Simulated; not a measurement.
**Se chain started as a zigzag: one chain at several levels of theory**

Wanted: the relaxed geometry and the open channels of the Se chain started as a zigzag, by several methods.

Main program and level: unnamed code; DFT PBE, plane waves, PAW; relaxation of a chain's period, in the first sound run; inputs show where later runs differ.

### 1. Set-up

The cell holds 2 atoms: 2 Se. Cell: a = 9.000 Å, b = 7.500 Å, c = 4.026 Å, α = 90.0°, β = 90.0°, γ = 90.0°. Vacuum lies along a and b. The structure's axis is c.

### 2. Relaxing the period, level PBE, cutoff 420 eV

Band widths follow the bond lengths, so the chain is relaxed first. The atoms and the third cell vector are free; the box across stays fixed as vacuum. Moments are seeded so that a magnetic state can form if it lies lower. A Fermi-Dirac smearing is set since the result may be a metal. The pressure printed is a third of the stress's trace over the whole box, vacuum included; only the stress along the axis is relaxed.

input.yaml

```yaml
crystal:
  lattice:
    - [9.0, 0.0, 0.0]
    - [0.0, 7.5, 0.0]
    - [0.0, 0.0, 4.0262410234]
  atoms:
    - { symbol: Se, position: [0.440533602, 0.5, 0.0], spin: 0.3 }
    - { symbol: Se, position: [0.559466398, 0.5, 0.5], spin: 0.3 }
magnetization:
  spin_polarized: true
kpoints:
  mp_grid: { grid: [1, 1, 20] }
scf:
  occupations: { method: fermi_dirac, width: 0.05 }
hamiltonian:
  xc: pbe
relax:
  cell: { fix: [a, b, alpha, beta, gamma] }
  max_steps: 60
```

Launch:

```bash
> dft run input.yaml --threads 4 --pin off --max-ram 8192MiB --backend cpu --events-out ev --progress --plain --runs-dir out
```

Numbers of over 12 decimals in the logs are rounded to 6 here.

The program printed:

```text
Engine: dft, aarch64-unknown-linux-gnu
Pseudopotentials: kind: paw
Pseudopotential: Se, paw, valence charge 16, recommended cutoff 420 eV (normal), Se.paw
Functional definition: PBE
  parameter kappa = 0.804
  parameter beta = 0.066725
  exchange = pbe_x(kappa = kappa, mu = beta*pi^2/3)
  correlation = pbe_c(beta = beta)
Crystal: 2 atoms, lattice volume = 271.771 Å³
Basis set: ecut = 420 eV, 5335 PW (Γ), exchange–correlation on 128×108×54 points (8 copies of the dense FFT grid, shifted against one another)
Bands: 21, of which v1, the nominal top of the filled ones, is band 16 counted from 1 (15 counted from 0)
Symmetry: 8 space group operations
Space group: Pmma (ITA 51), of the structure as read, at distance tolerance 6.5e-5 Å
Magnetic group: BNS 51.289 (UNI 387), of the structure as read, at distance tolerance 6.5e-5 Å
k-points: 11 of 20
Non-local potential: Se, projectors of the file, l = 0: 2, l = 1: 2, l = 2: 3, l = 3: 1
PAW form: soft (Blöchl's): semilocal exchange-correlation on the pseudo side does not see the compensation charge
PAW one-centre angular grid: Se, 590 points (default); XC on 64 Gauss nodes
Initial density: superposition of atomic densities (neutral atoms: chi_scale 0, normalization atom)
Starting moments: Σ|m| = 0.6 μB on 2 of 2 sites
Initial wavefunctions: pseudopotential atomic-orbital guess
Functional: x = pbe(κ = 0.804, μ = 0.219515), c = pbe(β = 0.066725)
iter 1 solved again at ethr=4.42e-4 eV; its pass at ethr=3.10e-3 eV (dr2=1.42e-1 eV) is discarded
SCF iter   1: F=—  HF=-10937.436187 eV  |F-HF|=—  |Δ(HF+E_count)|=         —  Δρ=1.13e-2 (↑1.13e-2 ↓1.09e-2)  dr2=1.41e-1  dr2_m=2.59e-1  M=0.022 μB ∫|m|=0.032 μB  β_m=0.30  ethr=4.42e-4  ⟨swp⟩=1.0  Hψ=2958  notcnv=0
preconditioner: auto → Resta (q_TF=auto, 1.910 Å⁻¹)  ε∞=1.6  [insulator: Δε(μ)=0.194 eV  Ē_g=9.040 eV  σ=0.050 eV  W_gap=0.75  n_scr=38 (ndim 8)  ℏωp=7.1 eV  f_vac=0.724  D(μ)=0.51/eV (n_scr^D=0)  ε∞_Penn≈1.6  vacuum switching on, ρ_ref=5.9e-3 e/Å³]
spin=Collinear: Resta preconditioning applied to the charge; magnetization (m = ρ↑ − ρ↓) channel mixes plain (no charge-response kernel on spin).
SCF iter   2: F=—  HF=-10937.437993 eV  |F-HF|=—  |Δ(HF+E_count)|=   1.81e-3  Δρ=7.92e-3 (↑7.92e-3 ↓7.64e-3)  dr2=6.69e-2  dr2_m=1.27e-1  M=0.016 μB ∫|m|=0.023 μB  β_m=0.30  ethr=4.42e-4  ⟨swp⟩=2.0  Hψ=528  notcnv=0
SCF iter   3: F=—  HF=-10937.438434 eV  |F-HF|=—  |Δ(HF+E_count)|=   4.41e-4  Δρ=5.07e-3 (↑5.07e-3 ↓5.00e-3)  dr2=1.20e-3  dr2_m=6.28e-2  M=0.011 μB ∫|m|=0.017 μB  β_m=0.30  ethr=2.09e-4  ⟨swp⟩=2.4  Hψ=671  notcnv=0
SCF iter   4: F=—  HF=-10937.442079 eV  |F-HF|=—  |Δ(HF+E_count)|=   3.64e-3  Δρ=3.54e-3 (↑3.52e-3 ↓3.54e-3)  dr2=2.66e-4  dr2_m=3.09e-2  M=0.008 μB ∫|m|=0.013 μB  β_m=0.30  ethr=3.76e-6  ⟨swp⟩=2.4  Hψ=866  notcnv=0
SCF iter   5: F=—  HF=-10937.444124 eV  |F-HF|=—  |Δ(HF+E_count)|=   2.04e-3  Δρ=2.49e-3 (↑2.45e-3 ↓2.49e-3)  dr2=1.58e-5  dr2_m=1.52e-2  M=0.006 μB ∫|m|=0.009 μB  β_m=0.30  ethr=8.32e-7  ⟨swp⟩=2.5  Hψ=870  notcnv=0
SCF iter   6: F=—  HF=-10937.445127 eV  |F-HF|=—  |Δ(HF+E_count)|=   1.00e-3  Δρ=1.74e-3 (↑1.74e-3 ↓1.73e-3)  dr2=1.87e-6  dr2_m=7.50e-3  M=0.004 μB ∫|m|=0.007 μB  β_m=0.30  ethr=4.94e-8  ⟨swp⟩=2.0  Hψ=870  notcnv=0
SCF iter   7: F=—  HF=-10937.445639 eV  |F-HF|=—  |Δ(HF+E_count)|=   5.12e-4  Δρ=1.22e-3 (↑1.22e-3 ↓1.22e-3)  dr2=3.90e-7  dr2_m=3.70e-3  M=0.003 μB ∫|m|=0.005 μB  β_m=0.30  ethr=5.84e-9  ⟨swp⟩=2.0  Hψ=845  notcnv=0
Mixer restart at iter 7: flushing history
spin-set hold released at iteration 7 (site moments contracting): the magnetisation degrees of freedom join the quasi-Newton model from the next iteration; the mixer history was flushed
SCF iter   8: F=—  HF=-10937.445898 eV  |F-HF|=—  |Δ(HF+E_count)|=   2.59e-4  Δρ=8.56e-4 (↑8.56e-4 ↓8.55e-4)  dr2=1.59e-7  dr2_m=1.82e-3  M=0.003 μB ∫|m|=0.004 μB  β_m=0.65  ethr=1.22e-9  ⟨swp⟩=2.2  Hψ=824  notcnv=0
SCF iter   9: F=—  HF=-10937.446166 eV  |F-HF|=—  |Δ(HF+E_count)|=   2.68e-4  Δρ=1.65e-5 (↑1.65e-5 ↓1.58e-5)  dr2=1.16e-8  dr2_m=6.46e-7  M=0.000 μB ∫|m|=0.001 μB  β_m=0.82  ethr=4.97e-10  ⟨swp⟩=3.0  Hψ=1000  notcnv=0
SCF iter  10: F=—  HF=-10937.446166 eV  |F-HF|=—  |Δ(HF+E_count)|=   3.23e-7  Δρ=5.59e-6 (↑5.39e-6 ↓5.59e-6)  dr2=2.55e-9  dr2_m=7.46e-8  M=0.000 μB ∫|m|=0.000 μB  β_m=0.91  ethr=3.61e-11  ⟨swp⟩=4.1  Hψ=1424  notcnv=0
SCF iter  11: F=—  HF=-10937.446166 eV  |F-HF|=—  |Δ(HF+E_count)|=   1.23e-7  Δρ=1.18e-6 (↑1.18e-6 ↓8.70e-7)  dr2=4.97e-9  dr2_m=1.87e-9  M=0.000 μB ∫|m|=0.000 μB  β_m=0.77  ethr=7.96e-12  ⟨swp⟩=4.0  Hψ=1370  notcnv=0
SCF iter  12: F=—  HF=-10937.446166 eV  |F-HF|=—  |Δ(HF+E_count)|=   9.64e-9  Δρ=4.29e-7 (↑4.08e-7 ↓4.29e-7)  dr2=1.68e-11  dr2_m=4.35e-10  M=0.000 μB ∫|m|=0.000 μB  β_m=0.88  ethr=7.96e-12  ⟨swp⟩=3.0  Hψ=1255  notcnv=0
SCF iter  13: F=-10937.446166 eV  HF=-10937.446166 eV  |F-HF|=1.46e-11  |Δ(HF+E_count)|=  9.79e-10  Δρ=2.47e-8 (↑2.47e-8 ↓2.42e-8)  dr2=9.89e-14  dr2_m=1.47e-12  M=0.000 μB ∫|m|=0.000 μB  ethr=1.00e-12  ⟨swp⟩=3.0  Hψ=1017  notcnv=0
WARN: the starting moments were not kept: the SCF closed with an absolute magnetisation of 1.3e-6 μB, where they sum to 0.6 μB in size (2 sites). That is at most 0.1 of that sum. Measured as dr2_m measures the in/out step, that magnetisation stands 2.3e-13 eV from none, at or under the dr2_threshold of 1.0e-7 eV: it is no larger than a step whose dr2_m would equal this threshold. The system may hold no moment; this S [...]
SCF 1 converged in 13 iterations: F = -10937.446166 eV  dr2 = 9.89e-14
  greatest PAW one-centre occupation: 1.000 electrons in one spin orbital (limit 2), on the Se atom at site 1 (counted from 0), in its partial waves of l = 2
relax step   1: F+E_penalty+E_count = -10937.44616598 eV  Δ(F+E_penalty+E_count) = +0.000e0 eV  max|allowed force component| = 1.729e0 eV/Å  Δτ_max = 0.0000 Å  P = +1.302 GPa  Ω = 271.771 Å³  fix = [a, b, alpha, beta, gamma]  reactions: a +1.085, b +0.072 GPa  (13 SCF iters, dr2 threshold 1.00e-7 eV, accepted)
Crystal: 2 atoms, lattice volume = 272.376 Å³
Basis set: ecut = 420 eV, 5343 PW (Γ), exchange–correlation on 128×108×54 points (8 copies of the dense FFT grid, shifted against one another)
Initial density: handed on by an earlier stage of this run
Starting moments: Σ|m| = 0.6 μB on 2 of 2 sites; this step starts from the density that it was given
Initial wavefunctions: those handed on with the density
iter 1 solved again at ethr=1.36e-4 eV; its pass at ethr=3.10e-3 eV (dr2=4.34e-2 eV) is discarded
[...]
SCF 3 converged in 9 iterations: F = -10937.589151 eV  dr2 = 1.55e-12
relax step   3: F+E_penalty+E_count = -10937.58915059 eV  Δ(F+E_penalty+E_count) = -3.261e-3 eV  max|allowed force component| = 6.926e-2 eV/Å  Δτ_max = 0.0127 Å  P = +0.068 GPa  Ω = 273.908 Å³  energy of the carried Pulay correction = -2.604e-5 eV  fix = [a, b, alpha, beta, gamma]  reactions: a -0.051, b +0.084 GPa  (9 SCF iters, dr2 threshold 2.00e-7 eV, accepted)
[... from here on, the SCF cycles and remarks between the steps are left out ...]
relax step   4: F+E_penalty+E_count = -10937.59297803 eV  Δ(F+E_penalty+E_count) = -3.827e-3 eV  max|allowed force component| = 7.715e-2 eV/Å  Δτ_max = 0.0118 Å  P = +0.075 GPa  Ω = 275.695 Å³  energy of the carried Pulay correction = -4.766e-5 eV  fix = [a, b, alpha, beta, gamma]  reactions: a -0.055, b +0.082 GPa  (8 SCF iters, dr2 threshold 2.00e-7 eV, accepted)
relax step   5: F+E_penalty+E_count = -10937.52200257 eV  Δ(F+E_penalty+E_count) = +7.098e-2 eV  max|allowed force component| = 6.848e-1 eV/Å  Δτ_max = 0.0912 Å  P = +0.043 GPa  Ω = 288.957 Å³  energy of the carried Pulay correction = -2.038e-4 eV  fix = [a, b, alpha, beta, gamma]  (10 SCF iters, dr2 threshold 2.00e-7 eV, rejected (line search))
relax step   6: F+E_penalty+E_count = -10937.59751899 eV  Δ(F+E_penalty+E_count) = -4.541e-3 eV  max|allowed force component| = 5.819e-2 eV/Å  Δτ_max = 0.0143 Å  P = +0.040 GPa  Ω = 278.275 Å³  energy of the carried Pulay correction = -7.862e-5 eV  fix = [a, b, alpha, beta, gamma]  reactions: a -0.040, b +0.080 GPa  (9 SCF iters, accepted)
relax step   7: F+E_penalty+E_count = -10937.59603640 eV  Δ(F+E_penalty+E_count) = +1.483e-3 eV  max|allowed force component| = 1.331e-1 eV/Å  Δτ_max = 0.0180 Å  P = +0.002 GPa  Ω = 281.213 Å³  energy of the carried Pulay correction = -1.135e-4 eV  fix = [a, b, alpha, beta, gamma]  (7 SCF iters, dr2 threshold 2.00e-7 eV, rejected (line search))
relax step   8: F+E_penalty+E_count = -10937.59826066 eV  Δ(F+E_penalty+E_count) = -7.417e-4 eV  max|allowed force component| = 9.977e-3 eV/Å  Δτ_max = 0.0064 Å  P = +0.026 GPa  Ω = 279.345 Å³  energy of the carried Pulay correction = -9.138e-5 eV  fix = [a, b, alpha, beta, gamma]  reactions: a -0.007, b +0.079 GPa  (7 SCF iters, accepted)
relax step   9: F+E_penalty+E_count = -10937.59833995 eV  Δ(F+E_penalty+E_count) = -7.929e-5 eV  max|allowed force component| = 1.008e-2 eV/Å  Δτ_max = 0.0000 Å  P = +0.025 GPa  Ω = 279.345 Å³  fix = [a, b, alpha, beta, gamma]  reactions: a -0.008, b +0.079 GPa  stress off target by 4.41e-3 GPa on what of the cell is left free  SCF on the basis re-selected at this cell (its energy is not comparable with the rows above)  (11 SCF iters)
relax step  10: F+E_penalty+E_count = -10937.59834417 eV  Δ(F+E_penalty+E_count) = -4.222e-6 eV  max|allowed force component| = 5.121e-3 eV/Å  Δτ_max = 0.0008 Å  P = +0.033 GPa  Ω = 279.345 Å³  fix = [a, b, alpha, beta, gamma]  reactions: a +0.002, b +0.079 GPa  (5 SCF iters, dr2 threshold 6.35e-9 eV, accepted)
iter 1 solved again at ethr=4.72e-8 eV; its pass at ethr=3.10e-3 eV (dr2=1.51e-5 eV) is discarded
SCF iter   1: F=—  HF=-10937.598339 eV  |F-HF|=—  |Δ(HF+E_count)|=         —  Δρ=9.75e-8 (↑9.75e-8 ↓7.58e-8)  dr2=5.49e-11  dr2_m=6.20e-12  M=0.000 μB ∫|m|=0.000 μB  β_m=0.30  ethr=4.72e-8  ⟨swp⟩=3.7  Hψ=3490  notcnv=0
eigensolver tolerance schedule: the retry pair's looser diagonalisation over-reported the residual by 275187.07 of it (diagonalisation noise at an unbounded share of the residual, at the tolerance the schedule requests for it); recorded, not acted on — ethr = c·dr2/N_el stays at c = 1.0e-1
spin=Collinear: Resta preconditioning applied to the charge; magnetization (m = ρ↑ − ρ↓) channel mixes plain (no charge-response kernel on spin).
SCF iter   2: F=—  HF=-10937.598344 eV  |F-HF|=—  |Δ(HF+E_count)|=   5.48e-6  Δρ=6.98e-8 (↑3.61e-8 ↓6.98e-8)  dr2=1.64e-11  dr2_m=3.51e-12  M=0.000 μB ∫|m|=0.000 μB  β_m=0.31  ethr=1.00e-12  ⟨swp⟩=4.3  Hψ=2644  notcnv=0
SCF iter   3: F=-10937.598344 eV  HF=-10937.598344 eV  |F-HF|=3.64e-12  |Δ(HF+E_count)|=  3.64e-12  Δρ=5.07e-8 (↑2.80e-8 ↓5.07e-8)  dr2=7.06e-12  dr2_m=2.18e-12  M=0.000 μB ∫|m|=0.000 μB  ethr=1.00e-12  ⟨swp⟩=4.1  Hψ=1611  notcnv=0
the starting moments were not kept: the SCF closed with an absolute magnetisation of 7.4e-7 μB, where they sum to 0.6 μB in size (2 sites). That is at most 0.1 of that sum. Measured as dr2_m measures the in/out step, that magnetisation stands 1.0e-13 eV from none, at or under the dr2_threshold of 2.0e-11 eV: it is no larger than a step whose dr2_m would equal this threshold.
SCF 11 converged in 3 iterations: F = -10937.598344 eV  dr2 = 7.06e-12
relax step  11: F+E_penalty+E_count = -10937.59834417 eV  Δ(F+E_penalty+E_count) = -2.001e-11 eV  max|allowed force component| = 5.122e-3 eV/Å  Δτ_max = 0.0000 Å  P = +0.033 GPa  Ω = 279.345 Å³  fix = [a, b, alpha, beta, gamma]  reactions: a +0.002, b +0.079 GPa  stress off target by 1.81e-2 GPa on what of the cell is left free  SCF on the basis re-selected at this cell (its energy is not comparable with the rows above)  (3 SCF iters)
basis re-selected at this cell: Δ(F+E_penalty+E_count) = -2.001e-11 eV, ΔP = +0.000 GPa vs the last step (what re-selecting the basis moved, of the pressure what is left beyond the Pulay correction that the steps carried, after the strain that the cell walked since its last selection, with what the two solves' SCF thresholds leave and, on support functions, any second-order correction that the steps lacked; it is no  [...]
SCF converged after 3 iterations
Magnetization: 0.0000 μB (16.0000 up, 16.0000 down)
Absolute magnetization: 0.0000 μB (∫|ρ↑−ρ↓|, with the PAW one-centre terms)
Spin contamination: 0.0000 ħ² per cell (⟨S²⟩ above its minimum at these occupations)
Per-site moments (μB) at R_I (Å): [(7.492052027503785e-8, 0.983016), (7.492052018033393e-8, 0.983016)]
Free energy (F): -10937.598344 eV
Harris-Foulkes:  -10937.598344 eV  (|F-HF|=3.64e-12)
Internal energy: -10937.590886 eV  (E = F + TS)
E sigma→0 (E₀):  -10937.594615 eV
Entropy (-TS):   -0.007458 eV (-3.729 meV/atom)
Fermi energy:    -2.825357 eV
--- Per-component energies (eV) ---
  E_band       = -1123.075726
  E_kinetic    = 233.071458
  E_local      = -10324.579812  (includes V_loc(G=0)·N_el)
  E_nonlocal   = -1188.875754
  E_hartree    = 4957.574600
  E_xc         = -205.921483
  E_vxc        = -192.804949  (∫ρ·V_xc dr)
  E_paw        = -3824.036447  (= ΣΔE_a)
  E_vpaw       = 434.965424  (= ΣTr[D̂ρ^β])
  E_aug_tail   = -0.001201  (compensation charges beyond the density's cutoff)
  E_ewald      = -584.822248
  E_smearing   = -0.007458  (= −TS)
  E_closure    = 0.000000  (closes the sum)
  Σ components = -10937.598344   (vs F -10937.598344, Δ=0.00e0)
--- Forces (eV/Å), atoms counted from 1 ---
  atom   1  Se    -0.00512246    -0.00000000     0.00000000
  atom   2  Se     0.00512246     0.00000000     0.00000000
  max |Σ_I F_I| component: 0.00e0 eV/Å
--- Stress (GPa, compression-positive) ---
        0.002459       0.000000       0.000000
        0.000000       0.078750      -0.000000
        0.000000      -0.000000       0.018075
  P = ⅓ Tr σ = 0.0331 GPa (0.331 kbar)
--- Relaxed structure (9 steps of the walk, 7 accepted, 2 SCFs on fresh bases) ---
  F+E_penalty+E_count = -10937.59834417 eV   max|allowed force component| = 5.122e-3 eV/Å   (the final SCF, on the basis selected at the relaxed cell)
  cell:  # Å, volume = 279.3446 Å³
    - [9.0, 0.0, 0.0]
    - [0.0, 7.5, 0.0]
    - [0.0, 0.0, 4.138439]
  atoms:
    - { symbol: Se, position: [0.434328, 0.500000, 0.0] }
    - { symbol: Se, position: [0.565672, 0.500000, 0.5] }
```

Run time: 24 s. Hardware: 4 threads of Arm Neoverse V1, shared host; peak memory 0.58 GiB; 91 s of CPU time.

Step by step:

```csv
step,energy less that of the first step (eV),largest force component (eV/Å),pressure (GPa),volume (Å³)
1,0.0000,1.7290,1.30,271.77
2,-0.1397,0.1039,0.03,272.38
3,-0.1430,0.0693,0.07,273.91
4,-0.1468,0.0772,0.07,275.69
5,-0.0758,0.6848,0.04,288.96
6,-0.1514,0.0582,0.04,278.27
7,-0.1499,0.1331,0.00,281.21
8,-0.1521,0.0100,0.03,279.34
9*,-0.1522,0.0101,0.03,279.34
10,-0.1522,0.0051,0.03,279.34
11*,-0.1522,0.0051,0.03,279.34
```

Relaxation steps marked * repeat the geometry before them on a plane-wave basis chosen anew for their cell, so energy and pressure can jump there. Relaxation steps 5, 7 were tried and not accepted.

Forces are held to the 8 operations that the run works with; a distortion that breaks them can't arise in this run.

```csv
cell as run,before,after,change
c (Å),4.026,4.138,+2.8 %
```

The atoms that moved most (Å, along periodic axes as changes of fractional coordinates times the final cell, across vacuum about the mean position):

```csv
atom,dx,dy,dz,length
Se1,-0.056,0.000,0.000,0.056
Se2,0.056,0.000,0.000,0.056
```

The relaxed structure:

```
Se
1.0
     9.00000    0.00000    0.00000
     0.00000    7.50000    0.00000
     0.00000    0.00000    4.13844
Se
2
Direct
  0.43433 0.50000 0.00000
  0.56567 0.50000 0.50000
```

This step gave:

```
energy at zero smearing    : -10937.5946 eV
cell length along the wire : 4.138 Å
```

The cell's length comes to 4.138 Å with no moment.

[end of part 1 of 4]

[Logs are printed without paths, hosts, clocks, repeated set-up lines and the standing remarks that a program may print on its own settings, such as how far it seeks lower states.]

[Hosts, paths, dates, database ids (printed as entryN), source tags and the programs' standing remarks are cut or masked in the printed files.]
